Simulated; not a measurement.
# I(V) of Co(0001) / 4.5 Å vacuum / Co(0001), part 2 of 2

How does the current of Co(0001) / 4.5 Å vacuum / Co(0001) depend on the alignment of the two magnets?

unnamed code; plane-wave DFT, PBE, PAW files, collinear spin; density and current solved under bias between two reservoirs (Landauer), atoms on ideal sites.

So far: Starting point; Parallel moments.

### Step 2. Parallel moments (continued)

Hartree potential energy less that at 0 V, planar mean against z:

| z (Å) | 0.2 V (eV) | 0.5 V (eV) | 1 V (eV) |
| --- | --- | --- | --- |
| 0.0 | 4.0e-4 | 0.0033 | 0.0041 |
| 2.5 | 0.0477 | 0.121 | 0.242 |
| 5.0 | 0.0923 | 0.232 | 0.463 |
| 7.5 | 0.100 | 0.252 | 0.503 |
| 10.0 | 0.100 | 0.252 | 0.503 |
| 12.5 | 0.0989 | 0.250 | 0.499 |
| 15.0 | 0.0979 | 0.248 | 0.496 |
| 17.5 | 0.0950 | 0.243 | 0.486 |
| 20.0 | 0.0907 | 0.235 | 0.472 |
| 22.5 | 0.0870 | 0.229 | 0.462 |
| 25.0 | 0.0871 | 0.230 | 0.461 |
| 27.5 | 0.0814 | 0.221 | 0.442 |
| 30.0 | 0.0811 | 0.209 | 0.420 |
| 32.5 | -0.0482 | -0.140 | -0.263 |
| 35.0 | -0.0808 | -0.223 | -0.448 |
| 37.5 | -0.0859 | -0.229 | -0.460 |
| 40.0 | -0.0885 | -0.234 | -0.472 |
| 42.5 | -0.0907 | -0.233 | -0.470 |
| 45.0 | -0.0921 | -0.234 | -0.468 |
| 47.5 | -0.0943 | -0.237 | -0.476 |
| 50.0 | -0.0977 | -0.244 | -0.489 |
| 52.5 | -0.0993 | -0.247 | -0.495 |
| 55.0 | -0.0997 | -0.248 | -0.496 |
| 57.5 | -0.100 | -0.249 | -0.500 |
| 60.0 | -0.0651 | -0.160 | -0.326 |
| 62.5 | -0.0182 | -0.0431 | -0.0892 |

The biased cycles converged, and the potential of a lead differs from one period to the next by at most 72 meV, more than the few hundredths of an eV wanted.

By hand: at 1 V the transmission averages 0.0858 per spin between −V/2 and V/2, so I ≈ G0 T V = 7.748×10⁻⁵ S × 0.0858 × 1 V = 6.6e-6 A, against 6.6e-6 A from the program's sum.

### Step 3. Antiparallel moments

The upper electrode's moments are turned round and all else is kept, so that majority electrons of one side must enter minority states of the other.

Input file input.yaml:

```yaml
crystal:
  lattice:
    - [2.5054, 0.0, 0.0]
    - [-1.2527, 2.1697400466, 0.0]
    - [0.0, 0.0, 63.4823]
  atoms:
    - { symbol: Co, position: [0.3333333333, 0.6666666667, 0.1102669563], spin: 2.0 }
    - { symbol: Co, position: [0.6666666667, 0.3333333333, 0.1424751466], spin: 2.0 }
    - { symbol: Co, position: [0.3333333333, 0.6666666667, 0.1746833369], spin: 2.0 }
    - { symbol: Co, position: [0.6666666667, 0.3333333333, 0.2068915272], spin: 2.0 }
    - { symbol: Co, position: [0.3333333333, 0.6666666667, 0.2390997176], spin: 2.0 }
    - { symbol: Co, position: [0.6666666667, 0.3333333333, 0.2713079079], spin: 2.0 }
    - { symbol: Co, position: [0.3333333333, 0.6666666667, 0.3035160982], spin: 2.0 }
    - { symbol: Co, position: [0.6666666667, 0.3333333333, 0.3357242885], spin: 2.0 }
    - { symbol: Co, position: [0.3333333333, 0.6666666667, 0.3679324788], spin: 2.0 }
    - { symbol: Co, position: [0.6666666667, 0.3333333333, 0.4001406691], spin: 2.0 }
    - { symbol: Co, position: [0.3333333333, 0.6666666667, 0.4323488594], spin: 2.0 }
    - { symbol: Co, position: [0.6666666667, 0.3333333333, 0.4645570498], spin: 2.0 }
    - { symbol: Co, position: [0.6666666667, 0.3333333333, 0.5354429502], spin: -2.0 }
    - { symbol: Co, position: [0.3333333333, 0.6666666667, 0.5676511406], spin: -2.0 }
    - { symbol: Co, position: [0.6666666667, 0.3333333333, 0.5998593309], spin: -2.0 }
    - { symbol: Co, position: [0.3333333333, 0.6666666667, 0.6320675212], spin: -2.0 }
    - { symbol: Co, position: [0.6666666667, 0.3333333333, 0.6642757115], spin: -2.0 }
    - { symbol: Co, position: [0.3333333333, 0.6666666667, 0.6964839018], spin: -2.0 }
    - { symbol: Co, position: [0.6666666667, 0.3333333333, 0.7286920921], spin: -2.0 }
    - { symbol: Co, position: [0.3333333333, 0.6666666667, 0.7609002824], spin: -2.0 }
    - { symbol: Co, position: [0.6666666667, 0.3333333333, 0.7931084728], spin: -2.0 }
    - { symbol: Co, position: [0.3333333333, 0.6666666667, 0.8253166631], spin: -2.0 }
    - { symbol: Co, position: [0.6666666667, 0.3333333333, 0.8575248534], spin: -2.0 }
    - { symbol: Co, position: [0.3333333333, 0.6666666667, 0.8897330437], spin: -2.0 }
magnetization:
  spin_polarized: true
kpoints:
  mp_grid: { grid: [9, 9, 1] }
hamiltonian:
  xc: pbe
scf:
  occupations: { method: fermi_dirac, width: 0.1 }
  max_iter: 80
output:
  current_voltage:
    leads: [[5, 7], [17, 19]]
    bias: [0.2, 0.5, 1.0]
    kmesh: [24, 24]
    de: 0.036
    electrode_ends: [11, 12]
  write_potential: true
  write_density: true
  volumetric_format: npy
```

Launch:

```bash
dft run input.yaml --threads 4 --pin off --max-ram 15360MiB --backend cpu --events-out ev --progress --plain --runs-dir out
```

Numbers of over 12 decimals in the logs are rounded to 6 here.

Output:

```text
[...]
Crystal: 24 atoms, lattice volume = 345.094 Å³
Basis set: ecut = 420 eV, 6723 PW (Γ)
Bands: 274, of which v1, the nominal top of the filled ones, is band 204 counted from 1 (203 counted from 0)
Symmetry: 6 space group operations
[...]
k-points: 12 of 81 (time reversal used)
[...]
Starting moments: Σ|m| = 48 μB on 24 of 24 sites
[...]
SCF iter   1: F=—  HF=-123016.728677 eV  |F-HF|=—  |Δ(HF+E_count)|=         —  Δρ=5.49e-2 (↑5.49e-2 ↓5.49e-2)  dr2=4.96e1  dr2_m=1.42e0  M=-0.001 μB ∫|m|=44.270 μB  β_m=0.30  ethr=3.10e-3  ⟨swp⟩=6.1  Hψ=25286  notcnv=0  defer=723
[...]
SCF iter  17: F=-123024.930479 eV  HF=-123024.930479 eV  |F-HF|=9.66e-9  |Δ(HF+E_count)|=  2.76e-10  Δρ=1.14e-6 (↑1.14e-6 ↓1.14e-6)  dr2=1.20e-8  dr2_m=5.52e-10  M=-0.000 μB ∫|m|=42.692 μB  ethr=1.22e-11  ⟨swp⟩=12.0  Hψ=34146  notcnv=0
SCF 1 converged in 17 iterations: F = -123024.930479 eV  dr2 = 1.20e-8
[...]
bias +0 V, iteration  1: dr2 1.02e-1 eV, mean Fermi level 12.9945 eV
bias +0 V, iteration  2: dr2 4.09e-2 eV, mean Fermi level 12.9950 eV
bias +0 V, iteration  3: dr2 8.13e-3 eV, mean Fermi level 12.9954 eV
bias +0 V, iteration  4: dr2 2.30e-3 eV, mean Fermi level 12.9987 eV
bias +0 V, iteration  5: dr2 3.83e-4 eV, mean Fermi level 12.9956 eV
bias +0 V, iteration  6: dr2 5.28e-5 eV, mean Fermi level 12.9955 eV
bias +0 V, iteration  7: dr2 1.37e-5 eV, mean Fermi level 12.9956 eV
bias +0 V, iteration  8: dr2 1.62e-6 eV, mean Fermi level 12.9960 eV
bias +0 V, iteration  9: dr2 1.41e-6 eV, mean Fermi level 12.9960 eV
bias +0 V, iteration 10: dr2 2.12e-6 eV, mean Fermi level 12.9960 eV
bias +0 V, iteration 11: dr2 6.14e-7 eV, mean Fermi level 12.9960 eV
bias +0 V, iteration 12: dr2 8.56e-8 eV, mean Fermi level 12.9960 eV
bias +0.2 V, iteration  1: dr2 1.63e2 eV, mean Fermi level 12.9949 eV
bias +0.2 V, iteration  2: dr2 4.68e1 eV, mean Fermi level 12.9977 eV
bias +0.2 V, iteration  3: dr2 2.43e-1 eV, mean Fermi level 12.9953 eV
bias +0.2 V, iteration  4: dr2 1.53e-2 eV, mean Fermi level 12.9954 eV
bias +0.2 V, iteration  5: dr2 6.50e-2 eV, mean Fermi level 12.9993 eV
bias +0.2 V, iteration  6: dr2 3.28e-3 eV, mean Fermi level 12.9960 eV
bias +0.2 V, iteration  7: dr2 6.72e-3 eV, mean Fermi level 12.9974 eV
bias +0.2 V, iteration  8: dr2 8.12e-4 eV, mean Fermi level 12.9954 eV
bias +0.2 V, iteration  9: dr2 8.18e-4 eV, mean Fermi level 12.9967 eV
bias +0.2 V, iteration 10: dr2 5.08e-4 eV, mean Fermi level 12.9965 eV
bias +0.2 V, iteration 11: dr2 9.84e-5 eV, mean Fermi level 12.9965 eV
bias +0.2 V, iteration 12: dr2 2.21e-6 eV, mean Fermi level 12.9965 eV
bias +0.2 V, iteration 13: dr2 6.48e-7 eV, mean Fermi level 12.9965 eV
bias +0.2 V, iteration 14: dr2 9.04e-7 eV, mean Fermi level 12.9964 eV
bias +0.2 V, iteration 15: dr2 3.83e-7 eV, mean Fermi level 12.9965 eV
bias +0.2 V, iteration 16: dr2 9.12e-8 eV, mean Fermi level 12.9965 eV
bias +0.5 V, iteration  1: dr2 4.14e1 eV, mean Fermi level 12.9971 eV
bias +0.5 V, iteration  2: dr2 1.25e1 eV, mean Fermi level 12.9994 eV
bias +0.5 V, iteration  3: dr2 2.59e-1 eV, mean Fermi level 12.9981 eV
bias +0.5 V, iteration  4: dr2 1.93e-2 eV, mean Fermi level 12.9989 eV
bias +0.5 V, iteration  5: dr2 4.71e-3 eV, mean Fermi level 12.9986 eV
bias +0.5 V, iteration  6: dr2 7.31e-4 eV, mean Fermi level 12.9986 eV
bias +0.5 V, iteration  7: dr2 3.53e-4 eV, mean Fermi level 12.9989 eV
bias +0.5 V, iteration  8: dr2 9.26e-5 eV, mean Fermi level 12.9981 eV
bias +0.5 V, iteration  9: dr2 1.61e-5 eV, mean Fermi level 12.9985 eV
bias +0.5 V, iteration 10: dr2 1.75e-5 eV, mean Fermi level 12.9984 eV
bias +0.5 V, iteration 11: dr2 5.78e-6 eV, mean Fermi level 12.9984 eV
bias +0.5 V, iteration 12: dr2 3.06e-6 eV, mean Fermi level 12.9984 eV
[...]
bias +1 V, iteration  4: dr2 1.46e-2 eV, mean Fermi level 13.0033 eV
bias +1 V, iteration  5: dr2 1.90e-3 eV, mean Fermi level 13.0027 eV
bias +1 V, iteration  6: dr2 3.47e-4 eV, mean Fermi level 13.0028 eV
bias +1 V, iteration  7: dr2 1.93e-4 eV, mean Fermi level 13.0030 eV
bias +1 V, iteration  8: dr2 9.12e-5 eV, mean Fermi level 13.0025 eV
bias +1 V, iteration  9: dr2 5.18e-5 eV, mean Fermi level 13.0028 eV
bias +1 V, iteration 10: dr2 1.64e-5 eV, mean Fermi level 13.0027 eV
bias +1 V, iteration 11: dr2 3.03e-6 eV, mean Fermi level 13.0027 eV
bias +1 V, iteration 12: dr2 7.09e-7 eV, mean Fermi level 13.0027 eV
bias +1 V, iteration 13: dr2 1.12e-6 eV, mean Fermi level 13.0027 eV
bias +1 V, iteration 14: dr2 5.93e-7 eV, mean Fermi level 13.0027 eV
bias +1 V, iteration 15: dr2 4.29e-8 eV, mean Fermi level 13.0027 eV
transmission: 444 of 4392 steps passed
transmission: 879 of 4392 steps passed
[...]
transmission: 4636 of 4636 steps passed
[...]
SCF converged after 17 iterations
Magnetization: -0.0000 μB (204.0000 up, 204.0000 down)
Absolute magnetization: 42.7059 μB (∫|ρ↑−ρ↓|, with the PAW one-centre terms)
[...]
Per-site moments (μB) at R_I (Å): [(1.771592, 1.033141), (1.689595, 1.033141), (1.651802, 1.033141), (1.657137, 1.033141), (1.656422, 1.033141), (1.654474, 1.033141), (1.655192, 1.033141), (1.657032, 1.033141), (1.656062, 1.033141), (1.649993, 1.033141), (1.689485, 1.033141), (1.775148, 1.033141), (-1.775148, 1.033141), (-1.689485, 1.033141), (-1.649993, 1.033141), (-1.656062, 1.033141), (-1.657033, 1.033141), (-1.655192, 1.033141), (-1.654474, 1.033141), (-1.656422, 1.033141), (-1.657137, 1.033141), (-1.651802, 1.033141), (-1.689594, 1.033141), (-1.771592, 1.033141)]
Free energy (F): -123024.930479 eV
[...]
Internal energy: -123024.118757 eV  (E = F + TS)
E sigma→0 (E₀):  -123024.524618 eV
Entropy (-TS):   -0.811722 eV (-33.822 meV/atom)
Fermi energy:    12.992321 eV
[...]
--- Band table (eV; the first three rows and the last of 24) ---
  k-point 0 ↑: bands = [... 200 lower, 12.0981, 12.1202, 12.1202, 12.1644, 12.1644, 12.2450, 12.2450, 12.3082, ... 66 higher]
  k-point 1 ↑: bands = [... 200 lower, 12.2220, 12.2239, 12.2662, 12.2679, 12.2722, 12.3093, 12.3419, 12.4200, ... 66 higher]
  k-point 2 ↑: bands = [... 200 lower, 12.4168, 12.4259, 12.4654, 12.5255, 12.5972, 12.6780, 12.7626, 12.7758, ... 66 higher]
  k-point 11 ↓: bands = [... 200 lower, 13.3184, 13.5678, 13.7212, 13.7291, 13.7873, 13.8490, 13.8491, 13.8851, ... 66 higher]
--- Current–voltage curve ---
[...]
electrodes : end at 29.49 and 33.99 Å
  density    : 290 bands, filled at a thermal energy of 1.000e-1 eV; current at 300 K
[...]
At 0 V the conductance is 7.5717e-6 S, 1.3929e14 S/m².
```

The job ended after 29 min (4 threads of Arm Neoverse V2, shared host; peak memory 3.7 GiB; 1.8 h of CPU time).

Numbers from this step:

- free energy: -123024.9305 eV
- energy at zero smearing: -123024.5246 eV
- conductance at 0 V: 1.39e14 S/m²
- conductance at 0 V per cell: 0.09772 G₀
- current at 0.2 V: 1.38e-6 A
- voltage drop at 0.2 V: 0.1874 V
- current at 0.5 V: 2.96e-6 A
- voltage drop at 0.5 V: 0.4704 V
- current at 1 V: 6.55e-6 A
- voltage drop at 1 V: 0.9358 V
- I/V at the lowest positive bias, per cell: 0.08919 G₀

Cell area 5.436 Å². Table of current through one cell by bias:

| bias (V) | I (μA) | current ampere up (μA) | current_ampere down (μA) |
| --- | --- | --- | --- |
| 0.000 | 0 | 0 | 0 |
| 0.200 | 1.38 | 0.634 | 0.748 |
| 0.500 | 2.96 | 1.45 | 1.50 |
| 1.000 | 6.55 | 2.96 | 3.59 |

Curves for up to five of the biases; the window between the two Fermi levels is ±V/2. The transmission per spin, zone mean, spin up by energy, zero at the mean Fermi level; read off at these points:

| energy (eV) | 0 V | 0.2 V | 0.5 V | 1 V |
| --- | --- | --- | --- | --- |
| -0.792 | - | - | - | 0.0387 |
| -0.684 | - | - | - | 0.107 |
| -0.576 | - | - | - | 0.0781 |
| -0.468 | - | - | 0.0802 | 0.0984 |
| -0.324 | - | 0.0753 | 0.0993 | 0.0636 |
| -0.216 | 0.0744 | 0.0896 | 0.0949 | 0.0708 |
| -0.108 | 0.108 | 0.100 | 0.0655 | 0.0591 |
| 0.000 | 0.0965 | 0.0767 | 0.0705 | 0.0643 |
| 0.108 | 0.0789 | 0.0710 | 0.0652 | 0.0877 |
| 0.216 | 0.0794 | 0.0800 | 0.0726 | 0.0838 |
| 0.324 | - | 0.0743 | 0.0885 | 0.0872 |
| 0.468 | - | - | 0.0797 | 0.0932 |
| 0.576 | - | - | - | 0.107 |
| 0.684 | - | - | - | 0.111 |
| 0.792 | - | - | - | 0.117 |

Curves for up to five of the biases; the window between the two Fermi levels is ±V/2. The transmission per spin, zone mean, spin down by energy, zero at the mean Fermi level; read off at these points:

| energy (eV) | 0 V | 0.2 V | 0.5 V | 1 V |
| --- | --- | --- | --- | --- |
| -0.792 | - | - | - | 0.0973 |
| -0.720 | - | - | - | 0.101 |
| -0.648 | - | - | - | 0.106 |
| -0.612 | - | - | - | 0.102 |
| -0.540 | - | - | 0.120 | 0.137 |
| -0.468 | - | - | 0.113 | 0.129 |
| -0.396 | - | - | 0.0730 | 0.135 |
| -0.360 | - | 0.0441 | 0.0626 | 0.132 |
| -0.288 | 0.0400 | 0.0493 | 0.0676 | 0.117 |
| -0.216 | 0.0744 | 0.0425 | 0.0473 | 0.0984 |
| -0.144 | 0.0913 | 0.0754 | 0.0475 | 0.0699 |
| -0.108 | 0.108 | 0.0841 | 0.0446 | 0.0589 |
| -0.036 | 0.102 | 0.0888 | 0.0752 | 0.0669 |
| 0.000 | 0.0965 | 0.115 | 0.0761 | 0.0564 |
| 0.036 | 0.0888 | 0.0961 | 0.0860 | 0.0749 |
| 0.108 | 0.0789 | 0.107 | 0.0965 | 0.0557 |
| 0.144 | 0.0667 | 0.103 | 0.118 | 0.0608 |
| 0.216 | 0.0794 | 0.0741 | 0.107 | 0.0836 |
| 0.288 | 0.0921 | 0.0779 | 0.0911 | 0.0971 |
| 0.360 | - | 0.0928 | 0.0735 | 0.114 |
| 0.396 | - | - | 0.0772 | 0.0994 |
| 0.468 | - | - | 0.0837 | 0.109 |
| 0.540 | - | - | 0.0983 | 0.110 |
| 0.612 | - | - | - | 0.0812 |
| 0.648 | - | - | - | 0.0878 |
| 0.720 | - | - | - | 0.113 |
| 0.792 | - | - | - | 0.0868 |

The open channels of the leads at 0 V, zone mean by energy, zero at the Fermi level:

| energy (eV) | channels left up | channels_left down | channels right up | channels_right down |
| --- | --- | --- | --- | --- |
| -0.288 | 0.531 | 1.19 | 1.19 | 0.531 |
| -0.252 | 0.531 | 1.30 | 1.30 | 0.531 |
| -0.216 | 0.573 | 1.25 | 1.25 | 0.573 |
| -0.180 | 0.594 | 1.30 | 1.30 | 0.594 |
| -0.144 | 0.583 | 1.30 | 1.30 | 0.583 |
| -0.108 | 0.583 | 1.31 | 1.31 | 0.583 |
| -0.072 | 0.583 | 1.27 | 1.27 | 0.583 |
| -0.036 | 0.583 | 1.32 | 1.32 | 0.583 |
| 0.000 | 0.583 | 1.26 | 1.26 | 0.583 |
| 0.036 | 0.583 | 1.35 | 1.35 | 0.583 |
| 0.072 | 0.573 | 1.32 | 1.32 | 0.573 |
| 0.108 | 0.573 | 1.31 | 1.31 | 0.573 |
| 0.144 | 0.562 | 1.29 | 1.29 | 0.562 |
| 0.180 | 0.562 | 1.26 | 1.26 | 0.562 |
| 0.216 | 0.562 | 1.27 | 1.27 | 0.562 |
| 0.252 | 0.604 | 1.24 | 1.24 | 0.604 |
| 0.288 | 0.604 | 1.20 | 1.20 | 0.604 |

Hartree potential energy less that at 0 V, planar mean against z:

| z (Å) | 0.2 V (eV) | 0.5 V (eV) | 1 V (eV) |
| --- | --- | --- | --- |
| 0 | 4.0e-4 | 0.0036 | 0.0083 |
| 2 | 0.0383 | 0.0983 | 0.198 |
| 4 | 0.0758 | 0.192 | 0.386 |
| 6 | 0.101 | 0.254 | 0.510 |
| 8 | 0.101 | 0.253 | 0.507 |
| 10 | 0.100 | 0.252 | 0.506 |
| 12 | 0.0995 | 0.250 | 0.503 |
| 14 | 0.0984 | 0.248 | 0.499 |
| 16 | 0.0967 | 0.244 | 0.490 |
| 18 | 0.0951 | 0.239 | 0.480 |
| 20 | 0.0941 | 0.237 | 0.473 |
| 22 | 0.0935 | 0.235 | 0.469 |
| 24 | 0.0918 | 0.230 | 0.456 |
| 26 | 0.0922 | 0.231 | 0.458 |
| 28 | 0.0876 | 0.218 | 0.435 |
| 30 | 0.0859 | 0.210 | 0.421 |
| 32 | -0.0212 | -0.0697 | -0.153 |
| 34 | -0.0925 | -0.234 | -0.473 |
| 36 | -0.0922 | -0.232 | -0.469 |
| 38 | -0.0940 | -0.235 | -0.471 |
| 40 | -0.0944 | -0.238 | -0.475 |
| 42 | -0.0948 | -0.238 | -0.474 |
| 44 | -0.0954 | -0.239 | -0.475 |
| 46 | -0.0960 | -0.240 | -0.478 |
| 48 | -0.0972 | -0.242 | -0.482 |
| 50 | -0.0982 | -0.245 | -0.487 |
| 52 | -0.0989 | -0.246 | -0.489 |
| 54 | -0.0994 | -0.247 | -0.491 |
| 56 | -0.0992 | -0.247 | -0.491 |
| 58 | -0.0970 | -0.241 | -0.482 |
| 60 | -0.0651 | -0.160 | -0.322 |
| 62 | -0.0276 | -0.0664 | -0.133 |

The conductance at 0 V is 1.4e14 S/m², 29 % under the 2.0e14 S/m² of the last finished run.

### Step 4. Magnetoresistance at zero bias

This step: plane-wave DFT, PBE, PAW files, collinear spin; density and current solved under bias between two reservoirs (Landauer), atoms on ideal sites; (parallel - antiparallel) / antiparallel.

Numbers from this step:

```
parallel                 : 1.96e14
antiparallel             : 1.39e14
tunnel magnetoresistance : 40.76 %
```

The parallel state passes 1.41 times what the antiparallel one does.

### Step 5. Magnetoresistance at 0.2 V

Numbers from this step:

```yaml
parallel: 1.66e-6
antiparallel: 1.38e-6
tunnel_magnetoresistance: 19.85 %
```

The parallel state passes 1.20 times what the antiparallel one does.

### Step 6. Magnetoresistance at 0.5 V

Numbers from this step:

```
parallel                 : 3.56e-6
antiparallel             : 2.96e-6
tunnel magnetoresistance : 20.40 %
```

The parallel state passes 1.20 times what the antiparallel one does.

### Step 7. Magnetoresistance at 1 V

This step gave:

- parallel: 6.60e-6
- antiparallel: 6.55e-6
- tunnel magnetoresistance: 0.7286 %

The parallel state passes 1.01 times what the antiparallel one does.

### Step 8. Summary of results

* conductance at 0 V, parallel moments: 2.0e14 S/m²
* current density at 0.2 V, parallel moments: 3.05e13 A/m²
* current density at 0.5 V, parallel moments: 6.55e13 A/m²
* current density at 1 V, parallel moments: 1.21e14 A/m²
* voltage drop at 1 V, parallel moments: 0.934 V
* tunnel magnetoresistance (at zero bias): 40.8 %
* tunnel magnetoresistance (of the current at 0.2 V): 19.9 %
* tunnel magnetoresistance (of the current at 0.5 V): 20.4 %
* tunnel magnetoresistance (of the current at 1 V): 0.729 %

With parallel moments the junction passes 1.2e14 A/m² at 1 V and has a conductance of 2.0e14 S/m² at 0 V; the magnetoresistance at zero bias is 41 %. With 0.14 G0 per surface cell the junction lies between tunnelling and contact. 93.4 % of the bias falls between the cuts in the two leads at 1 V, the rest at the reservoirs. I/V changes by a factor of 0.80 from 0.2 to 1 V: the curve is sublinear. The conductance at 0 V is 1.3 times I/V at 0.2 V: the 0 V transmission averaged over ±0.1 eV is 0.13; the step from there to 0.11 is the change of the transmission under bias. The leads' potential fails to repeat by up to 72 meV, more than the few hundredths of an eV wanted. On every other k-point the current of the parallel run differs by up to 2.6 % (at 0.5 V), a sign, though no proof, that the mesh serves. On every other k-point the current of the antiparallel run differs by up to 5.5 % (at 0.2 V), a sign, though no proof, that the mesh serves. The magnetoresistance goes from 41 % at zero bias to 0.73 % at the largest bias. Spin flips, magnons and disorder, which lower it in experiments, are absent. One magnetic start was tried for each arrangement, and the two spins conduct in parallel without mixing.

[Logs are printed without paths, hosts, clocks, repeated set-up lines and the standing remarks that a program may print on its own settings, such as how far it seeks lower states.]

[Hosts, paths, dates, database ids (printed as entryN), source tags and the programs' standing remarks are cut or masked in the printed files.]
